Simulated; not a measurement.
**2H-CrSe2 monolayer in a perpendicular field**

What dipole does a perpendicular field induce in the 2H-CrSe2 monolayer, and does the gap follow? A positive field points along +c.

Main program and level: unnamed code; plane-wave DFT, PBE-D3(BJ), built-in PAW (set soft_1); PAW set soft_1.

## (1) Set-up

The cell holds 3 atoms: 2 Se and 1 Cr. Its edges and angles: a = 3.210 Å, b = 3.210 Å, c = 37.569 Å, α = 90.0°, β = 90.0°, γ = 120.0°. Vacuum lies along c.

## (2) Relaxing the slab

The starting cell is a guess, so the in-plane lattice and the atoms are relaxed first, with the slab cut off from its images along the normal.

input.yaml reads:

```yaml
crystal:
  lattice:
    - [3.21, 0.0, 0.0]
    - [-1.605, 2.7799415461, 0.0]
    - [0.0, 0.0, 37.5687251346]
  atoms:
    - { symbol: Se, position: [0.3333333333, 0.6666666667, 0.4564967254] }
    - { symbol: Cr, position: [0.0, 0.0, 0.5] }
    - { symbol: Se, position: [0.3333333333, 0.6666666667, 0.5435032746] }
  periodic: [true, true, false]
kpoints:
  mp_grid: { grid: [12, 12, 1] }
hamiltonian:
  xc: pbe
  dispersion: d3bj
  pseudopotentials: { kind: paw, paw: { folder: soft_1 } }
scf:
  occupations: { method: fermi_dirac, width: 0.05 }
  convergence: { dr2_threshold: 1.0e-09 }
relax:
  f_tol: 0.004
  max_steps: 90
  cell: {}
output:
  write_potential: true
  write_density: true
  volumetric_format: npy
```

The run is started by

```
dft run input.yaml --threads 2 --pin off --max-ram 3072MiB --backend cpu --events-out ev --progress --plain --runs-dir out
```

Numbers of over 12 decimals in the logs are rounded to 6 here.

The program printed:

```text
Warning: relax.cell: scf.convergence.dr2_threshold = 1e-9 eV is looser than the 1.7039735911e-10 eV advised for a relaxation that steers and ends on the stress (1e-10 eV for each atom of the cell: 3, times the square of relax.cell.stress_2d_tol = 0.05 N/m over 13.3 Å (the atoms' height at the walk's start and 5 Å past either face), 3.768e-2 GPa, over a crystal's default 0.05). What an SCF threshold leaves in a stress goes as its square root, and in the free energy as the threshold itself, and one threshold admits the most on a small cell: [figures from the program's tests cut] Set scf.convergence.dr2_threshold to 1.7039735911e-10 eV or tighter. [rest of the remark cut]
Engine: dft, aarch64-unknown-linux-gnu
Pseudopotentials: kind: paw
Pseudopotential: Se, paw, valence charge 16, recommended cutoff 420 eV (normal), soft_1/Se.paw
Pseudopotential: Cr, paw, valence charge 14, recommended cutoff 420 eV (normal), soft_1/Cr.paw
Functional definition: PBE
  parameter kappa = 0.804
  parameter beta = 0.066725
  exchange = pbe_x(kappa = kappa, mu = beta*pi^2/3)
  correlation = pbe_c(beta = beta)
Crystal: 3 atoms, lattice volume = 335.249 Å³
Basis set: ecut = 420 eV, 6641 PW (Γ), exchange–correlation on 48×48×512 points (8 copies of the dense FFT grid, shifted against one another)
Bands: 28, of which v1, the nominal top of the filled ones, is band 23 counted from 1 (22 counted from 0)
Symmetry: 12 space group operations
Space group: P-6m2 (ITA 187), of the structure as read, at distance tolerance 6.9e-5 Å
k-points: 19 of 144 (time reversal used)
Non-local potential: Se, projectors of the file, l = 0: 2, l = 1: 2, l = 2: 3, l = 3: 1
Non-local potential: Cr, projectors of the file, l = 0: 3, l = 1: 2, l = 2: 3, l = 3: 1
PAW form: soft (Blöchl's): semilocal exchange-correlation on the pseudo side does not see the compensation charge
PAW one-centre angular grid: Se, 590 points (default); XC on 64 Gauss nodes
PAW one-centre angular grid: Cr, 590 points (default); XC on 64 Gauss nodes
Initial density: superposition of atomic densities (neutral atoms: chi_scale 0, normalization atom)
Initial wavefunctions: pseudopotential atomic-orbital guess
Functional: x = pbe(κ = 0.804, μ = 0.219515), c = pbe(β = 0.066725)
SCF iter   1: F=—  HF=-14320.919707 eV  |F-HF|=—  |Δ(HF+E_count)|=         —  Δρ=7.19e-2  dr2=2.13e1  ethr=3.10e-3  ⟨swp⟩=14.3  Hψ=3381  notcnv=0
preconditioner: auto → Resta (q_TF=auto, 1.959 Å⁻¹)  ε∞=2.0  [insulator: Δε(μ)=0.978 eV  Ē_g=8.559 eV  σ=0.050 eV  W_gap=1.00  n_scr=22 (ndim 8)  ℏωp=8.6 eV  f_vac=0.804  D(μ)=0.00/eV (n_scr^D=0)  ε∞_Penn≈2.0  vacuum switching on, ρ_ref=5.3e-3 e/Å³]
SCF iter   2: F=—  HF=-14340.404467 eV  |F-HF|=—  |Δ(HF+E_count)|=    1.95e1  Δρ=2.35e-1  dr2=2.75e2  ethr=3.10e-3  ⟨swp⟩=6.3  Hψ=1912  notcnv=0  defer=1  recentre
preconditioner: auto → LDOS  [metal: Δε(μ)=0.120 eV  Ē_g=8.178 eV  σ=0.050 eV  W_gap=0.42  n_scr=22 (ndim 8)  ℏωp=8.6 eV  f_vac=0.806  D(μ)=4.33/eV (n_scr^D=18)  β→1.0]
SCF iter   3: F=—  HF=-14318.887824 eV  |F-HF|=—  |Δ(HF+E_count)|=    2.15e1  Δρ=3.87e-2  dr2=5.85e0  ethr=3.10e-3  ⟨swp⟩=5.3  Hψ=1653  notcnv=0  defer=5
SCF iter   4: F=—  HF=-14318.270531 eV  |F-HF|=—  |Δ(HF+E_count)|=   6.17e-1  Δρ=1.46e-2  dr2=8.65e-1  ethr=3.10e-3  ⟨swp⟩=3.9  Hψ=1448  notcnv=0  defer=2
SCF iter   5: F=—  HF=-14318.196203 eV  |F-HF|=—  |Δ(HF+E_count)|=   7.43e-2  Δρ=1.97e-3  dr2=1.73e-2  ethr=1.88e-3  ⟨swp⟩=2.9  Hψ=934  notcnv=0  defer=3
SCF iter   6: F=—  HF=-14318.191906 eV  |F-HF|=—  |Δ(HF+E_count)|=   4.30e-3  Δρ=1.02e-3  dr2=2.85e-3  ethr=3.76e-5  ⟨swp⟩=3.3  Hψ=1020  notcnv=0  defer=3
SCF iter   7: F=—  HF=-14318.191616 eV  |F-HF|=—  |Δ(HF+E_count)|=   2.90e-4  Δρ=3.11e-4  dr2=9.03e-4  ethr=6.19e-6  ⟨swp⟩=2.9  Hψ=1038  notcnv=0  defer=3
SCF iter   8: F=—  HF=-14318.191527 eV  |F-HF|=—  |Δ(HF+E_count)|=   8.93e-5  Δρ=1.38e-4  dr2=8.35e-5  ethr=1.96e-6  ⟨swp⟩=2.4  Hψ=648  notcnv=0  defer=3
SCF iter   9: F=—  HF=-14318.191545 eV  |F-HF|=—  |Δ(HF+E_count)|=   1.80e-5  Δρ=7.40e-5  dr2=2.80e-5  ethr=1.81e-7  ⟨swp⟩=2.9  Hψ=884  notcnv=0  defer=3
SCF iter  10: F=—  HF=-14318.191538 eV  |F-HF|=—  |Δ(HF+E_count)|=   7.04e-6  Δρ=1.42e-5  dr2=1.05e-6  ethr=6.10e-8  ⟨swp⟩=1.8  Hψ=628  notcnv=0  defer=3
SCF iter  11: F=—  HF=-14318.191547 eV  |F-HF|=—  |Δ(HF+E_count)|=   8.83e-6  Δρ=4.58e-6  dr2=8.37e-8  ethr=2.29e-9  ⟨swp⟩=2.5  Hψ=757  notcnv=0  defer=3
SCF iter  12: F=—  HF=-14318.191547 eV  |F-HF|=—  |Δ(HF+E_count)|=   7.74e-9  Δρ=1.17e-6  dr2=6.53e-9  ethr=1.82e-10  ⟨swp⟩=2.5  Hψ=772  notcnv=0  defer=3
SCF iter  13: F=-14318.191547 eV  HF=-14318.191547 eV  |F-HF|=4.29e-10  |Δ(HF+E_count)|=  6.35e-10  Δρ=8.31e-8  dr2=1.65e-11  ethr=2.17e-12  ⟨swp⟩=11.7  Hψ=3574  notcnv=0
SCF 1 converged in 13 iterations: F = -14318.191547 eV  dr2 = 1.65e-11
  greatest PAW one-centre occupation: 1.000 electrons in one spin orbital (limit 2), on the Cr atom at site 1 (counted from 0), in its partial waves of l = 0
relax step   1: F+E_penalty+E_count = -14318.19154676 eV  Δ(F+E_penalty+E_count) = +0.000e0 eV  max|allowed force component| = 9.972e-1 eV/Å  Δτ_max = 0.0000 Å  P = -3.049 N/m  Ω = 335.249 Å³  fix = [c, alpha, beta]  reactions: c -0.000 N/m  (13 SCF iters, accepted)
Crystal: 3 atoms, lattice volume = 334.784 Å³
Initial density: handed on by an earlier stage of this run
Initial wavefunctions: those handed on with the density
iter 1 solved again at ethr=2.15e-4 eV; its pass at ethr=3.10e-3 eV (dr2=9.88e-2 eV) is discarded
SCF iter   1: F=—  HF=-14318.265289 eV  |F-HF|=—  |Δ(HF+E_count)|=         —  Δρ=4.75e-3  dr2=1.04e-1  ethr=2.15e-4  ⟨swp⟩=2.1  Hψ=3103  notcnv=0
preconditioner: auto → Resta (q_TF=auto, 1.960 Å⁻¹)  ε∞=2.3  [insulator: Δε(μ)=0.697 eV  Ē_g=7.659 eV  σ=0.050 eV  W_gap=1.00  n_scr=22 (ndim 8)  ℏωp=8.6 eV  f_vac=0.815  D(μ)=0.00/eV (n_scr^D=0)  ε∞_Penn≈2.3  vacuum switching on, ρ_ref=4.3e-3 e/Å³]
SCF iter   2: F=—  HF=-14318.327838 eV  |F-HF|=—  |Δ(HF+E_count)|=   6.25e-2  Δρ=1.32e-2  dr2=8.70e-1  ethr=2.15e-4  ⟨swp⟩=4.0  Hψ=1020  notcnv=0  recentre
SCF iter   3: F=—  HF=-14318.257208 eV  |F-HF|=—  |Δ(HF+E_count)|=   7.06e-2  Δρ=2.35e-3  dr2=2.13e-2  ethr=2.15e-4  ⟨swp⟩=3.9  Hψ=1214  notcnv=0  defer=3
SCF iter   4: F=—  HF=-14318.254926 eV  |F-HF|=—  |Δ(HF+E_count)|=   2.28e-3  Δρ=6.62e-4  dr2=8.98e-4  ethr=4.63e-5  ⟨swp⟩=2.1  Hψ=721  notcnv=0  defer=3
SCF iter   5: F=—  HF=-14318.254962 eV  |F-HF|=—  |Δ(HF+E_count)|=   3.62e-5  Δρ=1.55e-4  dr2=4.34e-5  ethr=1.95e-6  ⟨swp⟩=3.4  Hψ=1138  notcnv=0  defer=3
[...]
Basis set: ecut = 420 eV, 6521 PW (Γ), exchange–correlation on 48×48×512 points (8 copies of the dense FFT grid, shifted against one another)
iter 1 solved again at ethr=3.26e-5 eV; its pass at ethr=3.10e-3 eV (dr2=1.50e-2 eV) is discarded
SCF iter   1: F=—  HF=-14318.276488 eV  |F-HF|=—  |Δ(HF+E_count)|=         —  Δρ=2.00e-3  dr2=1.43e-2  ethr=3.26e-5  ⟨swp⟩=2.4  Hψ=3404  notcnv=0
preconditioner: auto → Resta (q_TF=auto, 1.965 Å⁻¹)  ε∞=2.3  [insulator: Δε(μ)=0.823 eV  Ē_g=7.686 eV  σ=0.050 eV  W_gap=1.00  n_scr=22 (ndim 8)  ℏωp=8.7 eV  f_vac=0.811  D(μ)=0.00/eV (n_scr^D=0)  ε∞_Penn≈2.3  vacuum switching on, ρ_ref=4.3e-3 e/Å³]
SCF iter   2: F=—  HF=-14318.284075 eV  |F-HF|=—  |Δ(HF+E_count)|=   7.59e-3  Δρ=5.02e-3  dr2=1.25e-1  ethr=3.10e-5  ⟨swp⟩=2.6  Hψ=896  notcnv=0  recentre
SCF iter   3: F=—  HF=-14318.275004 eV  |F-HF|=—  |Δ(HF+E_count)|=   9.07e-3  Δρ=1.17e-3  dr2=4.92e-3  ethr=3.10e-5  ⟨swp⟩=2.9  Hψ=1019  notcnv=0
SCF iter   4: F=—  HF=-14318.274384 eV  |F-HF|=—  |Δ(HF+E_count)|=   6.20e-4  Δρ=3.58e-4  dr2=3.16e-4  ethr=1.07e-5  ⟨swp⟩=1.8  Hψ=700  notcnv=0
SCF iter   5: F=—  HF=-14318.274424 eV  |F-HF|=—  |Δ(HF+E_count)|=   4.01e-5  Δρ=1.71e-4  dr2=8.64e-5  ethr=6.88e-7  ⟨swp⟩=3.2  Hψ=1141  notcnv=0
SCF iter   6: F=—  HF=-14318.274428 eV  |F-HF|=—  |Δ(HF+E_count)|=   3.63e-6  Δρ=4.80e-5  dr2=5.14e-6  ethr=1.88e-7  ⟨swp⟩=2.9  Hψ=828  notcnv=0
SCF iter   7: F=—  HF=-14318.274408 eV  |F-HF|=—  |Δ(HF+E_count)|=   2.02e-5  Δρ=1.81e-5  dr2=9.46e-7  ethr=1.12e-8  ⟨swp⟩=3.5  Hψ=1098  notcnv=0
SCF iter   8: F=—  HF=-14318.274436 eV  |F-HF|=—  |Δ(HF+E_count)|=   2.84e-5  Δρ=2.39e-6  dr2=2.33e-8  ethr=2.06e-9  ⟨swp⟩=3.9  Hψ=1136  notcnv=0
SCF iter   9: F=—  HF=-14318.274436 eV  |F-HF|=—  |Δ(HF+E_count)|=   7.09e-8  Δρ=1.55e-6  dr2=7.38e-9  ethr=5.07e-11  ⟨swp⟩=3.9  Hψ=1207  notcnv=0
SCF iter  10: F=—  HF=-14318.274436 eV  |F-HF|=—  |Δ(HF+E_count)|=   1.64e-8  Δρ=7.58e-7  dr2=2.07e-9  ethr=1.60e-11  ⟨swp⟩=3.4  Hψ=909  notcnv=0
SCF iter  11: F=-14318.274436 eV  HF=-14318.274436 eV  |F-HF|=1.42e-9  |Δ(HF+E_count)|=   2.67e-9  Δρ=1.65e-7  dr2=9.03e-11  ethr=2.17e-12  ⟨swp⟩=10.8  Hψ=3289  notcnv=0
SCF 3 converged in 11 iterations: F = -14318.274436 eV  dr2 = 9.03e-11
relax step   3: F+E_penalty+E_count = -14318.27443635 eV  Δ(F+E_penalty+E_count) = -1.944e-2 eV  max|allowed force component| = 4.304e-2 eV/Å  Δτ_max = 0.0370 Å  P = -0.405 N/m  Ω = 329.277 Å³  energy of the carried Pulay correction = +1.797e-4 eV  fix = [c, alpha, beta]  reactions: c -0.000 N/m  (11 SCF iters, accepted)
[...]
relax step   4: F+E_penalty+E_count = -14318.27505120 eV  Δ(F+E_penalty+E_count) = -6.148e-4 eV  max|allowed force component| = 7.720e-3 eV/Å  Δτ_max = 0.0002 Å  P = -0.049 N/m  Ω = 327.797 Å³  energy of the carried Pulay correction = +2.247e-4 eV  fix = [c, alpha, beta]  reactions: c -0.000 N/m  (8 SCF iters, accepted)
[...]
relax step   5: F+E_penalty+E_count = -14318.27506592 eV  Δ(F+E_penalty+E_count) = -1.472e-5 eV  max|allowed force component| = 1.074e-3 eV/Å  Δτ_max = 0.0003 Å  P = +0.003 N/m  Ω = 327.612 Å³  energy of the carried Pulay correction = +2.304e-4 eV  fix = [c, alpha, beta]  reactions: c +0.000 N/m  (6 SCF iters, accepted)
Initial wavefunctions: pseudopotential atomic-orbital guess (no wavefunctions were taken with the density)
iter 1 solved again at ethr=4.57e-6 eV; its pass at ethr=3.10e-3 eV (dr2=2.10e-3 eV) is discarded
SCF iter   1: F=—  HF=-14318.274761 eV  |F-HF|=—  |Δ(HF+E_count)|=         —  Δρ=1.19e-5  dr2=1.41e-7  ethr=4.57e-6  ⟨swp⟩=4.8  Hψ=4899  notcnv=0
eigensolver tolerance schedule: the retry pair's looser diagonalisation over-reported the residual by 14931.72 of it (diagonalisation noise at an unbounded share of the residual, at the tolerance the schedule requests for it); recorded, not acted on — ethr = c·dr2/N_el stays at c = 1.0e-1
SCF iter   2: F=—  HF=-14318.274793 eV  |F-HF|=—  |Δ(HF+E_count)|=   3.21e-5  Δρ=1.48e-5  dr2=7.28e-7  ethr=3.06e-10  ⟨swp⟩=5.9  Hψ=1807  notcnv=0
SCF iter   3: F=—  HF=-14318.274793 eV  |F-HF|=—  |Δ(HF+E_count)|=   4.02e-7  Δρ=3.13e-5  dr2=5.29e-6  ethr=3.06e-10  ⟨swp⟩=3.2  Hψ=1082  notcnv=0  recentre
SCF iter   4: F=—  HF=-14318.274793 eV  |F-HF|=—  |Δ(HF+E_count)|=   4.22e-7  Δρ=3.46e-6  dr2=2.77e-8  ethr=3.06e-10  ⟨swp⟩=3.0  Hψ=1111  notcnv=0
SCF iter   5: F=-14318.274793 eV  HF=-14318.274793 eV  |F-HF|=6.17e-10  |Δ(HF+E_count)|=  5.06e-10  Δρ=5.88e-7  dr2=3.94e-10  ethr=2.17e-12  ⟨swp⟩=14.9  Hψ=4607  notcnv=0
SCF 6 converged in 5 iterations: F = -14318.274793 eV  dr2 = 3.94e-10
relax step   6: F+E_penalty+E_count = -14318.27479271 eV  Δ(F+E_penalty+E_count) = +2.732e-4 eV  max|allowed force component| = 1.304e-3 eV/Å  Δτ_max = 0.0000 Å  P = +0.009 N/m  Ω = 327.612 Å³  fix = [c, alpha, beta]  reactions: c +0.000 N/m  stress off target by 8.78e-3 N/m on what of the cell is left free  SCF on the basis re-selected at this cell (its energy is not comparable with the rows above)  (5 SCF iters)
basis re-selected at this cell: Δ(F+E_penalty+E_count) = +2.732e-4 eV, ΔP = +0.006 N/m vs the last step (what re-selecting the basis moved, of the pressure what is left beyond the Pulay correction that the steps carried, after the strain that the cell walked since its last selection, with what the two solves' SCF thresholds leave and, on support functions, any second-order correction that the steps lacked; it is no m [...]
SCF converged after 5 iterations
Free energy (F): -14318.274793 eV
Harris-Foulkes:  -14318.274793 eV  (|F-HF|=6.17e-10)
Internal energy: -14318.274777 eV  (E = F + TS)
E sigma→0 (E₀):  -14318.274785 eV
Entropy (-TS):   -0.000016 eV (-0.005 meV/atom)
Fermi energy:    -4.801587 eV
--- Per-component energies (eV) ---
  E_band       = -1679.871184
  E_kinetic    = 526.911878
  E_local      = -177273.357068  (includes V_loc(G=0)·N_el)
  E_nonlocal   = -666.010118
  E_hartree    = 88354.634385
  E_xc         = -287.249481
  E_vxc        = -329.827441  (∫ρ·V_xc dr)
  E_paw        = -5479.216534  (= ΣΔE_a)
  E_vpaw       = -646.857710  (= ΣTr[D̂ρ^β])
  E_aug_tail   = 0.000075  (compensation charges beyond the density's cutoff)
  E_ewald      = 80506.926719
  E_disp       = -0.914632  (pairwise vdW)
  E_smearing   = -0.000016  (= −TS)
  E_closure    = -0.000000  (closes the sum)
  Σ components = -14318.274793   (vs F -14318.274793, Δ=0.00e0)
--- Forces (eV/Å), atoms counted from 1 ---
  atom   1  Se     0.00000000     0.00000000    -0.00130394
  atom   2  Cr    -0.00000000    -0.00000000     0.00000000
  atom   3  Se     0.00000000     0.00000000     0.00130394
  max |Σ_I F_I| component: 7.17e-17 eV/Å
--- 2D stress c σ (N/m, compression-positive) ---
        0.008777       0.000000       0.000000
        0.000000       0.008777       0.000000
        0.000000       0.000000       0.000000
  P = ½ c Tr σ = 0.0088 N/m
--- Band table (eV; the first three rows and the last of 19) ---
  k-point 0: bands = [... 19 lower, -6.8280, -6.0678, -6.0678, -5.4701, -2.2729, -2.2729, -2.1355, -2.1355, ... 1 higher]
  k-point 1: bands = [... 19 lower, -6.7700, -6.1899, -6.0830, -5.4843, -2.7103, -2.6506, -2.3301, -2.2318, ... 1 higher]
  k-point 2: bands = [... 19 lower, -6.6071, -6.4955, -6.2815, -5.5760, -3.4536, -3.3135, -2.7954, -2.1448, ... 1 higher]
  k-point 18: bands = [... 19 lower, -8.7394, -8.5747, -6.9158, -5.2054, -4.3965, -3.5075, -3.3056, -1.8966, ... 1 higher]
  the weakly bound empty levels are not read free of the cell's end (no_gap_told)
--- Relaxed structure (5 steps of the walk, 5 accepted, 1 SCFs on fresh bases) ---
  F+E_penalty+E_count = -14318.27479271 eV   max|allowed force component| = 1.304e-3 eV/Å   (the final SCF, on the basis selected at the relaxed cell)
  cell:  # Å, volume = 327.6115 Å³
    - [3.173226, 0, 0.0]
    - [-1.586613, 2.748095, 0.0]
    - [0.0, 0.0, 37.5687251346]
  atoms:
    - { symbol: Se, position: [0.333333, 0.666667, 0.458117] }
    - { symbol: Cr, position: [0, -2.8783559898885975e-17, 0.500000] }
    - { symbol: Se, position: [0.333333, 0.666667, 0.541883] }
```

Elapsed: 53 s, on 2 threads of Arm Neoverse V1, shared host; peak memory 0.58 GiB.

Step by step:

```csv
step,energy less that of the first step (eV),largest force component (eV/Å),volume (Å³)
1,0.0000,0.9972,335.25
2,-0.0635,0.4352,334.78
3,-0.0829,0.0430,329.28
4,-0.0835,0.0077,327.80
5,-0.0835,0.0011,327.61
6*,-0.0832,0.0013,327.61
```

Relaxation steps marked * repeat the geometry before them on a plane-wave basis chosen anew for their cell, so energy and pressure can jump there.

Forces are held to the 12 operations that the run works with; a distortion that breaks them can't arise in this run.

```csv
cell as run,before,after,change
a (Å),3.210,3.173,-1.1 %
b (Å),3.210,3.173,-1.1 %
```

The atoms that moved most (Å, along periodic axes as changes of fractional coordinates times the final cell, across vacuum about the mean position):

```csv
atom,dx,dy,dz,length
Se3,0.000,0.000,-0.061,0.061
Se1,0.000,0.000,0.061,0.061
```

The relaxed structure:

```cif
data_structure
_symmetry_space_group_name_H-M 'P 1'
_symmetry_Int_Tables_number 1
_cell_length_a 3.1732
_cell_length_b 3.1732
_cell_length_c 37.5687
_cell_angle_alpha 90.000
_cell_angle_beta 90.000
_cell_angle_gamma 120.000
_cell_volume 327.61
loop_
_atom_site_label
_atom_site_type_symbol
_atom_site_fract_x
_atom_site_fract_y
_atom_site_fract_z
_atom_site_occupancy
Se1 Se 0.33333 0.66667 0.45812 1
Cr2 Cr 0.00000 0.00000 0.50000 1
Se3 Se 0.33333 0.66667 0.54188 1
```

The lattice constant a goes from 3.210 to 3.173 Å.

(Continued in part 2 of 2.)

[Logs are printed without paths, hosts, clocks, repeated set-up lines and the standing remarks that a program may print on its own settings, such as how far it seeks lower states.]

[Hosts, paths, dates, database ids (printed as entryN), source tags and the programs' standing remarks are cut or masked in the printed files.]

[Maps of the electrostatic potential energy from the program leave out the sawtooth potential of an applied field or a dipole correction, so their vacuum need not be flat; planar profiles and work functions include it.]
